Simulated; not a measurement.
# 2H-MoS2 3 layers, 2H (AA'): gap against displacement field D/eps0, fitted and tested on a withheld row

System: 2H-MoS2 3 layers, 2H (AA'), 6 S and 3 Mo in the cell. Cell as run: a = 3.174, b = 3.174, c = 61.404 Å, angles 90.0, 90.0, 120.0°, 9 atoms. From the study “The 3-layer 2H-MoS2 (2H stacking) between two gates”.

Method: plane-wave DFT, r2SCAN-D4, built-in PAW; response to a displacement field between two gates. The program's warnings: xc potential rough in thin density. Spin-orbit coupling is left out, which matters for the bands of elements this heavy.

The smaller of the gaps on the path and on the k-mesh, counted as 0 under 0.03 eV.

The table, with one value held back:

| displacement field D/eps0 (V/nm) | gap (eV) |
| --- | --- |
| 0 | 1.1807 |
| 0.54285 | 1.1197 |
| 1.0857 | ? |
| 2.1714 | 0.8786 |
| 4.3428 | 0.4881 |

Q: Choose a law, fit it, and give the withheld gap (displacement field D/eps0 = 1.0857 V/nm).

**Law.** A field shifts band edges to first order where they sit on different layers and to second order through mixing, so the gap is fitted as a parabola in the field. In symbols, E_g = c0 + c1 D + c2 D², with gap in eV.

**Fit.** Least squares on 4 rows gives c0 = 1.18321, c1 = -0.118881 and c2 = -0.0095011.

| displacement field D/eps0 (V/nm) | computed | fit | computed − fit |
| --- | --- | --- | --- |
| 0 | 1.1807 | 1.18321 | -0.00251 |
| 0.54285 | 1.1197 | 1.11588 | 0.00382 |
| 2.1714 | 0.8786 | 0.88027 | -0.00167 |
| 4.3428 | 0.4881 | 0.48774 | 0.00036 |

The linear term is -0.119 eV per V/nm and the quadratic one -0.0095 eV per (V/nm)².

**Prediction.** At displacement field D/eps0 = 1.0857 V/nm the law predicts 1.04294 eV. The computed value is 1.0465 eV, 0.00356 above the prediction (0.3 % of it). The row lies between fitted rows, so this is an interpolation.

Wall times in the study that this comes from, which may hold more runs than are used here (r2SCAN-D4, MoS2, 9 atoms, k-mesh 30×30×1, cutoff 500 eV), all on 4 threads of Intel Xeon Platinum 8259CL at 2.50GHz (Skylake/Cascade Lake), shared host:

| run | runs | wall time |
| --- | --- | --- |
| SCF, bands and DOS | 3 | 4.8 to 6.7 min each |
| SCF and bands | 2 | 4.7 to 5 min each |

[Hosts, paths, dates, database ids (printed as entryN), source tags and the programs' standing remarks are cut or masked in the printed files.]

[Maps of the electrostatic potential energy from the program leave out the sawtooth potential of an applied field or a dipole correction, so their vacuum need not be flat; planar profiles and work functions include it.]
